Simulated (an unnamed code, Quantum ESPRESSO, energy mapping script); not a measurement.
# CrTe in the rock-salt structure: energy mapping under PBE+U (3.15 eV), QE, GBRV

Aim: the exchange couplings of CrTe in the rock-salt structure from the energies of a few collinear orders, and the ordering temperature that they give.

Method: PBE with U = 3.15 eV on Cr d, ortho-atomic projectors; plane waves, U on orthogonalised atomic orbitals unless named otherwise, collinear spin, no spin–orbit coupling, in Quantum ESPRESSO 7.5.

## Step 1: The starting structure

It takes space group Fm-3m (No. 225, cubic). Conventional cell: a = 5.752 Å, b = 5.752 Å, c = 5.752 Å, α = 90.00°, β = 90.00°, γ = 90.00°. Cr has 6 Te at 2.88 Å nearest. Nearest to Te lie 6 Cr at 2.88 Å. rocksalt prototype, lattice guessed from radii. Farther neighbours and most contacts between anions are not listed.

This cell was built for the study (rocksalt prototype, lattice guessed from radii), not taken from an experiment; the compound need not form in this structure.

The cell was relaxed beforehand in the unnamed code under PBEsol with U = 3.68 eV on Cr d, ortho-atomic projectors, from parallel moments.

A Hubbard U penalises fractional filling of the shell. It raises the cost of virtual hops to the neighbours, so couplings that rest on such hops usually weaken. These runs use Quantum ESPRESSO.

## Step 2: Which atoms carry moments

One run in the crystal's own cell, under PBE with U = 2.8 eV on Cr d, ortho-atomic projectors, Quantum ESPRESSO with GBRV potentials, shows which elements keep a moment. Transition or f elements with 0.3 μB or more enter the spin model; moments induced on other atoms do not.

pw.in reads:

```
&control
  calculation = 'scf'
  prefix = 'pw'
  outdir = './tmp/'
  pseudo_dir = './pseudo/'
  verbosity = 'low'
/
&system
  ibrav = 0
  nat = 2
  ntyp = 2
  ecutwfc = 45
  ecutrho = 360
  nbnd = 20
  occupations = 'smearing'
  smearing = 'fd'
  degauss = 0.00367493
  nspin = 2
  starting_magnetization(1) = 0.2143
/
&electrons
  conv_thr = 5.0e-09
  electron_maxstep = 120
  mixing_beta = 0.3
  mixing_mode = 'plain'
/
ATOMIC_SPECIES
  Cr 51.9961 Cr.upf
  Te 127.6000 Te.upf
CELL_PARAMETERS angstrom
  0.00000000 2.87601609 2.87601609
  2.87601609 0.00000000 2.87601609
  2.87601609 2.87601609 0.00000000
ATOMIC_POSITIONS crystal
  Cr 0.00000000 0.00000000 0.00000000
  Te 0.50000000 0.50000000 0.50000000
K_POINTS automatic
  7 7 7 0 0 0
HUBBARD {ortho-atomic}
U Cr-3d 2.8
```

On the command line:

```
OMP_NUM_THREADS=1 mpirun -n 8 pw.x -nk 8 -in pw.in > pw.out
```

The program printed:

```text
Program PWSCF v.7.5 starts
[...]
unit-cell volume          =     321.0706 (a.u.)^3
     number of atoms/cell      =            2
[...]
number of electrons       =        20.00
     number of Kohn-Sham states=           20
     kinetic-energy cutoff     =      45.0000  Ry
     charge density cutoff     =     360.0000  Ry
     scf convergence threshold =      5.0E-09
[...]
Exchange-correlation= SLA  PW   PBE  PBE
[...]
Hubbard projectors: ortho-atomic
     Hubbard parameters of DFT+U (Dudarev formulation) in eV:
[...]
atomic species   magnetization
[...]
48 Sym. Ops., with inversion, found
[...]
number of k points=    20  Fermi-Dirac smearing, width (Ry)=  0.0037
[...]
Number of occupied Hubbard levels =    3.4000
     Atomic wfc used for Hubbard projectors are orthogonalized
[...]
iteration #  1     ecut=    45.00 Ry     beta= 0.30
[...]
Number of occupied Hubbard levels =    3.7918
[...]
total energy              =    -201.61986525 Ry
     estimated scf accuracy    <       0.94569720 Ry
     total magnetization       =     3.74 Bohr mag/cell
     absolute magnetization    =     3.77 Bohr mag/cell
     iteration #  2     ecut=    45.00 Ry     beta= 0.30
[...]
total energy              =    -201.86858062 Ry
     estimated scf accuracy    <       0.22849216 Ry
     total magnetization       =     4.02 Bohr mag/cell
     absolute magnetization    =     4.44 Bohr mag/cell
     iteration #  3     ecut=    45.00 Ry     beta= 0.30
[...]
total energy              =    -201.90913611 Ry
     estimated scf accuracy    <       0.02236559 Ry
     total magnetization       =     4.00 Bohr mag/cell
     absolute magnetization    =     4.34 Bohr mag/cell
[...]
total energy              =    -201.91791425 Ry
[...]
iteration # 10     ecut=    45.00 Ry     beta= 0.30
[...]
total energy              =    -201.91791438 Ry
     estimated scf accuracy    <       0.00000002 Ry
     total magnetization       =     4.00 Bohr mag/cell
     absolute magnetization    =     4.58 Bohr mag/cell
     iteration # 11     ecut=    45.00 Ry     beta= 0.30
[...]
Magnetic moment per site  (integrated on atomic sphere of radius R)
     atom   1 (R=0.292)  charge= 12.6609  magn=  3.9588
     atom   2 (R=0.292)  charge=  3.6698  magn= -0.2326
     End of self-consistent calculation
[...]
0.000  0.000  0.000 -0.000  0.016
     Number of occupied Hubbard levels =    4.6155
 ------ SPIN UP ------------
          k = 0.0000 0.0000 0.0000 (  1639 PWs)   bands (ev):
   -63.1664 -34.5612 -34.5612 -34.5612  -3.2881   6.4957   6.4957   6.4957
     7.2667   7.2667   8.8535   8.8535   8.8535  11.9710  17.1450  17.1450
    17.1450  17.6570  18.9393  18.9393
          k = 0.1010 0.1010-0.1010 (  1621 PWs)   bands (ev):
   -63.1663 -34.5622 -34.5613 -34.5613  -3.0868   6.1357   6.4607   6.4607
[...]
16.7410  18.1156  18.1156  18.2877
          k = 0.2020 0.2020-0.2020 (  1636 PWs)   bands (ev):
[...]
16.8365  18.2348  19.0453  19.0453
          k = 0.3030 0.3030-0.3030 (  1643 PWs)   bands (ev):
[...]
k = 0.2020-0.0000 0.0000 (  1639 PWs)   bands (ev):
[...]
k =-0.2020-0.4041 0.4041 (  1634 PWs)   bands (ev):
[...]
k =-0.1010-0.3030 0.3030 (  1637 PWs)   bands (ev):
[...]
k =-0.0000-0.2020 0.2020 (  1626 PWs)   bands (ev):
[...]
k = 0.4041-0.0000 0.0000 (  1628 PWs)   bands (ev):
[...]
k = 0.0000-0.4041 0.4041 (  1634 PWs)   bands (ev):
[...]
k = 0.4041 0.2020 0.0000 (  1637 PWs)   bands (ev):
[...]
------ SPIN DOWN ----------
          k = 0.0000 0.0000 0.0000 (  1639 PWs)   bands (ev):
[...]
k = 0.4041 0.2020-0.2020 (  1626 PWs)   bands (ev):
[...]
k = 0.5051 0.1010-0.1010 (  1641 PWs)   bands (ev):
[...]
k = 0.6061-0.0000 0.0000 (  1644 PWs)   bands (ev):
[...]
k = 0.4041 0.2020 0.0000 (  1637 PWs)   bands (ev):
[...]
k =-0.2020-0.4041 0.6061 (  1641 PWs)   bands (ev):
[...]
k =-0.1010-0.5051 0.7071 (  1647 PWs)   bands (ev):
[...]
19.7425  21.1453  22.7889  24.3451
          k = 0.0000-0.4041 0.6061 (  1628 PWs)   bands (ev):
   -59.0713 -30.5239 -30.5236 -30.5214  -1.7698   5.1410   5.1757   6.4779
    11.8412  12.6366  13.0706  13.2160  13.6329  15.0553  16.6153  17.5482
    17.5498  21.4441  21.8790  24.9334
     the Fermi energy is     9.0509 ev
!    total energy              =    -201.91791441 Ry
     estimated scf accuracy    <          2.0E-09 Ry
     smearing contrib. (-TS)   =      -0.00052093 Ry
     internal energy E=F+TS    =    -201.91739348 Ry
     The total energy is F=E-TS. E is the sum of the following terms:
     one-electron contribution =    -114.03524238 Ry
     hartree contribution      =      63.96530482 Ry
     xc contribution           =     -37.21426963 Ry
     ewald contribution        =    -114.70009432 Ry
     Hubbard energy            =       0.06690802 Ry
     total magnetization       =     4.00 Bohr mag/cell
     absolute magnetization    =     4.58 Bohr mag/cell
     convergence has been achieved in  11 iterations
=------------------------------------------------------------------------------=
   JOB DONE.
=------------------------------------------------------------------------------=
```

Wall time 5.5 s (8 MPI ranks of Arm Neoverse V2, shared host); peak memory 0.67 GiB; 43 s of CPU time.

Spin moment in the sphere by atom:

```
atom  spin moment in the sphere (μB)
 Cr1                            3.96
 Te2                           -0.23
```

The run ends ferromagnetic; Cr carries the moments.

## Step 3: Parallel start in cell A (4 atoms)

The parallel order is the zero of energy for this cell and mesh.

The potential files are GBRV's for PBE; pw.x takes the functional from them.

pw.in reads:

```
&control
  calculation = 'scf'
  prefix = 'pw'
  outdir = './tmp/'
  pseudo_dir = './pseudo/'
  verbosity = 'low'
/
&system
  ibrav = 0
  nat = 4
  ntyp = 2
  ecutwfc = 45
  ecutrho = 360
  nbnd = 35
  occupations = 'smearing'
  smearing = 'fd'
  degauss = 0.00367493
  nspin = 2
  starting_magnetization(1) = 0.2143
/
&electrons
  conv_thr = 1.0e-08
  electron_maxstep = 120
  mixing_beta = 0.3
  mixing_mode = 'plain'
/
ATOMIC_SPECIES
  Cr 51.9961 Cr.upf
  Te 127.6000 Te.upf
CELL_PARAMETERS angstrom
  0.00000000 -2.87601609 -2.87601609
  -2.87601609 0.00000000 -2.87601609
  2.87601609 2.87601609 -5.75203218
ATOMIC_POSITIONS crystal
  Cr 0.50000000 0.50000000 0.50000000
  Cr 0.00000000 0.00000000 0.00000000
  Te 0.75000000 0.75000000 0.75000000
  Te 0.25000000 0.25000000 0.25000000
K_POINTS automatic
  10 10 10 0 0 0
HUBBARD {ortho-atomic}
U Cr-3d 3.15
```

The program printed:

```text
[banner, memory and clock lines left out]
Program PWSCF v.7.5 starts
[...]
unit-cell volume          =     642.1412 (a.u.)^3
     number of atoms/cell      =            4
[...]
number of electrons       =        40.00
     number of Kohn-Sham states=           35
     kinetic-energy cutoff     =      45.0000  Ry
     charge density cutoff     =     360.0000  Ry
     scf convergence threshold =      1.0E-08
[...]
Exchange-correlation= SLA  PW   PBE  PBE
[...]
Hubbard projectors: ortho-atomic
     Hubbard parameters of DFT+U (Dudarev formulation) in eV:
[...]
atomic species   magnetization
[...]
12 Sym. Ops., with inversion, found
[...]
number of k points=   116  Fermi-Dirac smearing, width (Ry)=  0.0037
[...]
Number of occupied Hubbard levels =    6.8000
     Atomic wfc used for Hubbard projectors are orthogonalized
[...]
iteration #  1     ecut=    45.00 Ry     beta= 0.30
[...]
Number of occupied Hubbard levels =    7.6646
[...]
total energy              =    -403.28250125 Ry
     estimated scf accuracy    <       1.73418006 Ry
     total magnetization       =     7.64 Bohr mag/cell
     absolute magnetization    =     7.72 Bohr mag/cell
     iteration #  2     ecut=    45.00 Ry     beta= 0.30
[...]
total energy              =    -403.73749667 Ry
     estimated scf accuracy    <       0.33481464 Ry
     total magnetization       =     8.05 Bohr mag/cell
     absolute magnetization    =     8.93 Bohr mag/cell
     iteration #  3     ecut=    45.00 Ry     beta= 0.30
[...]
total energy              =    -403.80220471 Ry
     estimated scf accuracy    <       0.04595963 Ry
     total magnetization       =     8.00 Bohr mag/cell
     absolute magnetization    =     8.75 Bohr mag/cell
     iteration #  4     ecut=    45.00 Ry     beta= 0.30
[...]
total energy              =    -403.81646688 Ry
     estimated scf accuracy    <       0.00889478 Ry
     total magnetization       =     8.00 Bohr mag/cell
     absolute magnetization    =     8.94 Bohr mag/cell
     iteration #  5     ecut=    45.00 Ry     beta= 0.30
[...]
total energy              =    -403.81804954 Ry
     estimated scf accuracy    <       0.00181489 Ry
     total magnetization       =     8.00 Bohr mag/cell
     absolute magnetization    =     9.12 Bohr mag/cell
     iteration #  6     ecut=    45.00 Ry     beta= 0.30
[...]
total energy              =    -403.81864030 Ry
     estimated scf accuracy    <       0.00100242 Ry
     total magnetization       =     8.00 Bohr mag/cell
     absolute magnetization    =     9.14 Bohr mag/cell
     iteration #  7     ecut=    45.00 Ry     beta= 0.30
[...]
total energy              =    -403.81893404 Ry
     estimated scf accuracy    <       0.00008145 Ry
     total magnetization       =     8.00 Bohr mag/cell
     absolute magnetization    =     9.19 Bohr mag/cell
     iteration #  8     ecut=    45.00 Ry     beta= 0.30
[...]
total energy              =    -403.81896514 Ry
     estimated scf accuracy    <       0.00002402 Ry
     total magnetization       =     8.00 Bohr mag/cell
     absolute magnetization    =     9.22 Bohr mag/cell
     iteration #  9     ecut=    45.00 Ry     beta= 0.30
[...]
total energy              =    -403.81897499 Ry
     estimated scf accuracy    <       0.00000074 Ry
     total magnetization       =     8.00 Bohr mag/cell
     absolute magnetization    =     9.23 Bohr mag/cell
     iteration # 10     ecut=    45.00 Ry     beta= 0.30
[...]
total energy              =    -403.81897558 Ry
     estimated scf accuracy    <       0.00000021 Ry
     total magnetization       =     8.00 Bohr mag/cell
     absolute magnetization    =     9.23 Bohr mag/cell
     iteration # 11     ecut=    45.00 Ry     beta= 0.30
[...]
total energy              =    -403.81897571 Ry
     estimated scf accuracy    <       0.00000002 Ry
     total magnetization       =     8.00 Bohr mag/cell
     absolute magnetization    =     9.23 Bohr mag/cell
     iteration # 12     ecut=    45.00 Ry     beta= 0.30
[...]
Magnetic moment per site  (integrated on atomic sphere of radius R)
     atom   1 (R=0.292)  charge= 12.6648  magn=  3.9795
     atom   2 (R=0.292)  charge= 12.6646  magn=  3.9795
     atom   3 (R=0.292)  charge=  3.6697  magn= -0.2463
     atom   4 (R=0.292)  charge=  3.6697  magn= -0.2463
     End of self-consistent calculation
     =================== HUBBARD OCCUPATIONS ===================
     ------------------------ ATOM    1 ------------------------
     Tr[ns(  1)] (up, down, total) =   4.42890  0.18988  4.61878
     Atomic magnetic moment for atom   1 =   4.23902
     SPIN  1
     eigenvalues:
       0.762  0.762  0.968  0.968  0.968
     eigenvectors (columns):
      -0.216  0.976  0.000 -0.001 -0.000
       0.000 -0.000  0.577 -0.218 -0.787
      -0.000 -0.000  0.577 -0.572  0.583
      -0.976 -0.216 -0.000  0.000 -0.001
      -0.000  0.000  0.577  0.791  0.204
     occupation matrix ns (before diag.):
       0.762  0.000  0.000 -0.000 -0.000
       0.000  0.968 -0.000  0.000 -0.000
       0.000 -0.000  0.968 -0.000 -0.000
      -0.000  0.000 -0.000  0.762 -0.000
[...]
SPIN  2
     eigenvalues:
[...]
eigenvectors (columns):
[...]
occupation matrix ns (before diag.):
[...]
------------------------ ATOM    2 ------------------------
     Tr[ns(  2)] (up, down, total) =   4.42891  0.18988  4.61878
     Atomic magnetic moment for atom   2 =   4.23903
     SPIN  1
     eigenvalues:
[...]
eigenvectors (columns):
[...]
occupation matrix ns (before diag.):
[...]
SPIN  2
     eigenvalues:
[...]
eigenvectors (columns):
[...]
occupation matrix ns (before diag.):
       0.073 -0.000 -0.000  0.000  0.000
      -0.000  0.015 -0.000 -0.000 -0.000
      -0.000 -0.000  0.015  0.000 -0.000
       0.000 -0.000  0.000  0.073 -0.000
       0.000 -0.000 -0.000 -0.000  0.015
     Number of occupied Hubbard levels =    9.2376
     Number of k-points >= 100: set verbosity='high' to print the bands.
     the Fermi energy is     9.0238 ev
!    total energy              =    -403.81897573 Ry
     estimated scf accuracy    <          6.9E-09 Ry
     smearing contrib. (-TS)   =      -0.00093987 Ry
     internal energy E=F+TS    =    -403.81803586 Ry
     The total energy is F=E-TS. E is the sum of the following terms:
     one-electron contribution =    -228.14239673 Ry
     hartree contribution      =     128.02368790 Ry
     xc contribution           =     -74.44587970 Ry
     ewald contribution        =    -229.40018865 Ry
     Hubbard energy            =       0.14674132 Ry
     total magnetization       =     8.00 Bohr mag/cell
     absolute magnetization    =     9.23 Bohr mag/cell
     convergence has been achieved in  12 iterations
```

Elapsed: 63 s, on 8 MPI ranks; peak memory 1.5 GiB; 8.4 min of CPU time.

Spin moment in the sphere by atom:

```
atom  spin moment in the sphere (μB)
 Cr1                            3.98
 Cr2                            3.98
 Te3                           -0.25
 Te4                           -0.25
```

The run ends ferromagnetic.

## Step 4: Order 2: compensated +−, cell A of 4 atoms

This order reverses 6 of the 12 neighbours at 4.07 Å, 6 of the 6 neighbours at 5.75 Å and 12 of the 24 neighbours at 7.04 Å, counted for an average magnetic atom.

pw.in: that of step 3 with these lines changed.

```diff
@@ -10,6 +10,6 @@
   nat = 4
-  ntyp = 2
+  ntyp = 3
   ecutwfc = 45
   ecutrho = 360
-  nbnd = 35
+  nbnd = 31
   occupations = 'smearing'
@@ -19,2 +19,3 @@
   starting_magnetization(1) = 0.2143
+  starting_magnetization(2) = -0.2143
 /
@@ -27,3 +28,4 @@
 ATOMIC_SPECIES
-  Cr 51.9961 Cr.upf
+  Cr1 51.9961 Cr.upf
+  Cr2 51.9961 Cr.upf
   Te 127.6000 Te.upf
@@ -34,4 +36,4 @@
 ATOMIC_POSITIONS crystal
-  Cr 0.50000000 0.50000000 0.50000000
-  Cr 0.00000000 0.00000000 0.00000000
+  Cr1 0.50000000 0.50000000 0.50000000
+  Cr2 0.00000000 0.00000000 0.00000000
   Te 0.75000000 0.75000000 0.75000000
@@ -41,2 +43,3 @@
 HUBBARD {ortho-atomic}
-U Cr-3d 3.15
+U Cr1-3d 3.15
+U Cr2-3d 3.15
```

The program printed:

```text
[banner, memory and clock lines left out]
Program PWSCF v.7.5 starts
[...]
unit-cell volume          =     642.1412 (a.u.)^3
     number of atoms/cell      =            4
[...]
number of electrons       =        40.00
     number of Kohn-Sham states=           31
     kinetic-energy cutoff     =      45.0000  Ry
     charge density cutoff     =     360.0000  Ry
     scf convergence threshold =      1.0E-08
[...]
Exchange-correlation= SLA  PW   PBE  PBE
[...]
Hubbard projectors: ortho-atomic
     Hubbard parameters of DFT+U (Dudarev formulation) in eV:
[...]
atomic species   magnetization
[...]
12 Sym. Ops., with inversion, found
[...]
number of k points=   116  Fermi-Dirac smearing, width (Ry)=  0.0037
[...]
Number of occupied Hubbard levels =    6.8000
     Atomic wfc used for Hubbard projectors are orthogonalized
[...]
iteration #  1     ecut=    45.00 Ry     beta= 0.30
[...]
Number of occupied Hubbard levels =    7.5165
[...]
total energy              =    -403.17530181 Ry
     estimated scf accuracy    <       1.91143962 Ry
     total magnetization       =     0.00 Bohr mag/cell
     absolute magnetization    =     6.97 Bohr mag/cell
     iteration #  2     ecut=    45.00 Ry     beta= 0.30
[...]
total energy              =    -403.67943945 Ry
     estimated scf accuracy    <       0.40173807 Ry
     total magnetization       =    -0.00 Bohr mag/cell
     absolute magnetization    =     8.58 Bohr mag/cell
     iteration #  3     ecut=    45.00 Ry     beta= 0.30
[...]
total energy              =    -403.74782517 Ry
     estimated scf accuracy    <       0.05409652 Ry
     total magnetization       =     0.00 Bohr mag/cell
     absolute magnetization    =     8.41 Bohr mag/cell
[...]
total energy              =    -403.76768279 Ry
[...]
iteration # 13     ecut=    45.00 Ry     beta= 0.30
[...]
total energy              =    -403.76768283 Ry
     estimated scf accuracy    <       0.00000003 Ry
     total magnetization       =     0.00 Bohr mag/cell
     absolute magnetization    =     8.86 Bohr mag/cell
     iteration # 14     ecut=    45.00 Ry     beta= 0.30
[...]
Magnetic moment per site  (integrated on atomic sphere of radius R)
     atom   1 (R=0.292)  charge= 12.6535  magn=  3.9646
     atom   2 (R=0.292)  charge= 12.6533  magn= -3.9646
     atom   3 (R=0.292)  charge=  3.6689  magn= -0.0000
     atom   4 (R=0.292)  charge=  3.6689  magn= -0.0000
     End of self-consistent calculation
     =================== HUBBARD OCCUPATIONS ===================
     ------------------------ ATOM    1 ------------------------
     Tr[ns(  1)] (up, down, total) =   4.41831  0.18119  4.59950
     Atomic magnetic moment for atom   1 =   4.23712
     SPIN  1
     eigenvalues:
       0.755  0.755  0.969  0.970  0.970
     eigenvectors (columns):
       0.028 -1.000  0.000 -0.003 -0.001
       0.002  0.001  0.577 -0.194 -0.793
[...]
occupation matrix ns (before diag.):
[...]
SPIN  2
     eigenvalues:
[...]
eigenvectors (columns):
[...]
occupation matrix ns (before diag.):
[...]
------------------------ ATOM    2 ------------------------
     Tr[ns(  2)] (up, down, total) =   0.18117  4.41832  4.59948
     Atomic magnetic moment for atom   2 =  -4.23715
     SPIN  1
     eigenvalues:
[...]
eigenvectors (columns):
[...]
occupation matrix ns (before diag.):
[...]
SPIN  2
     eigenvalues:
[...]
eigenvectors (columns):
[...]
occupation matrix ns (before diag.):
[...]
-0.000  0.000 -0.000  0.755 -0.000
      -0.001 -0.000 -0.000 -0.000  0.970
     Number of occupied Hubbard levels =    9.1990
     Number of k-points >= 100: set verbosity='high' to print the bands.
     the Fermi energy is     9.2123 ev
!    total energy              =    -403.76768284 Ry
     estimated scf accuracy    <          1.2E-09 Ry
     smearing contrib. (-TS)   =      -0.00285614 Ry
     internal energy E=F+TS    =    -403.76482670 Ry
     The total energy is F=E-TS. E is the sum of the following terms:
     one-electron contribution =    -228.03129434 Ry
     hartree contribution      =     127.95614760 Ry
     xc contribution           =     -74.43536967 Ry
     ewald contribution        =    -229.40018865 Ry
     Hubbard energy            =       0.14587836 Ry
     total magnetization       =    -0.00 Bohr mag/cell
     absolute magnetization    =     8.86 Bohr mag/cell
     convergence has been achieved in  14 iterations
```

Run time: 65 s. Hardware: 8 MPI ranks; peak memory 1.5 GiB; 8.6 min of CPU time.

Spin moment in the sphere by atom:

```
atom  spin moment in the sphere (μB)
 Cr1                            3.96
 Cr2                           -3.96
 Te3                            0.00
 Te4                            0.00
```

The run ends antiferromagnetic, 355.46 meV a magnetic atom above the parallel order of its cell (energies taken at zero occupation width, not the printed F).

[end of part 1 of 2]

[Logs and program files are shortened in this print: banners, set-up blocks, solver, clock and traceback lines can be left out without a mark of their own.]

[Logs are printed without paths, hosts, clocks, repeated set-up lines and the standing remarks that a program may print on its own settings, such as how far it seeks lower states.]

[Hosts, paths, dates, database ids (printed as entryN), source tags and the programs' standing remarks are cut or masked in the printed files.]

[Where a cell is said to come from a database of computed structures, the database is the Materials Project.]
